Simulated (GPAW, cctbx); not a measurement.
# RbAu: what bonding does to one electron reflection, worked out

RbAu, Pm-3m (no. 221), a = 4.1891 Å, b = 4.1891 Å, c = 4.1891 Å, α = 90.00°, β = 90.00°, γ = 90.00°.

```
atom  mult.    x    y    z
 Au1      1  1/2  1/2  1/2
 Rb1      1    0    0    0
```

The structure was built from the caesium chloride structure type, with a starting volume within about 10 % of a database entry's, and then relaxed; it need not be the stable form.

A DFT run (GPAW, PBE, 450 eV, 6×6×6 k-points, Fermi–Dirac width 0.1 eV) gives the static X-ray structure factor of 010 as 40.748 e for the conventional cell; superposed free atoms give 40.634 e. **Problem.** Find the Fourier component V of the crystal potential and the two-beam extinction distance at 120 kV in both cases.

### 1. Geometry

The cell volume is Ω = 73.51 Å³ and d(010) = 4.1891 Å, so g = 1/d = 0.2387 Å⁻¹.

### 2. The nuclei

Electrons feel nuclei as well as electrons, so the nuclear charges are summed with the same phases.

Phase sums Σ exp(2πi h·x), turned so that the total is real and positive: Au +1.000, Rb -1.000. Then F_Z = 79 × (+1.000) + 37 × (-1.000) = 42.00 e. The electron term has the same sign for this reflection.

### 3. Mott–Bethe

Poisson's equation, term by term, gives V = (e/4πε₀)(F_Z − F)/(πΩg²), with e/4πε₀ = 14.3996 V Å.

The prefactor is 14.3996 × 4.1891²/(π × 73.51) = 1.09417 V per electron. Free atoms: (42.00 − 40.634) × 1.09417 = 1.495 V. Crystal: (42.00 − 40.748) × 1.09417 = 1.370 V. F changes by +0.28 % and V by -8.3 %: the same 0.11 e is measured against F_Z − F = 1.4 e in place of F = 40.6 e.

### 4. Extinction distance

In the two-beam case ξ = 1/(λU) with U = 2γm₀eV/h², that is ξ = 150.41 V Å²/(γλV).

At 120 kV, λ = 0.03349 Å and γ = 1.2348. Free atoms: ξ = 2433 Å. Crystal: ξ = 2655 Å. The thickness fringes go as sin²(πt/ξ), so the two patterns slip by a quarter of a period when t|1/ξ₁ − 1/ξ₀| = 1/4, at t ≈ 729 nm. Thermal motion, absorption and many-beam coupling, left out here, change a real pattern.

### 5. Answer

V(010) is 1.37 V against 1.49 V, and ξ is 2655 against 2433 Å. Limits: static atoms, two beams.

Measured cost of the runs behind these results (RbAu), on shared hosts:

| program | run | level | atoms | k-mesh | cutoff | hardware | wall time |
| --- | --- | --- | --- | --- | --- | --- | --- |
| GPAW | relaxation | PBE | 2 | 5×5×5 | 570 eV | 4 MPI ranks of Arm Neoverse V2 | 8.5 s |
| GPAW | SCF and density | PBE | 2 | 6×6×6 | 450 eV | 4 MPI ranks of Arm Neoverse V2 | 5.1 s |
| cctbx | structure factors | – | – | – | – | 1 thread of Arm Neoverse V2 | 0.29 s |

Each time is that of one step. Some steps read the files of earlier runs, which need not all be listed here.

[Outputs are excerpts: Python notices, other lines and further rows are left out; steps that failed or that the build refused (PBEsol, TPSS) are not shown.]

[Logs are printed without paths, hosts, clocks, repeated set-up lines and the standing remarks that a program may print on its own settings, such as how far it seeks lower states.]
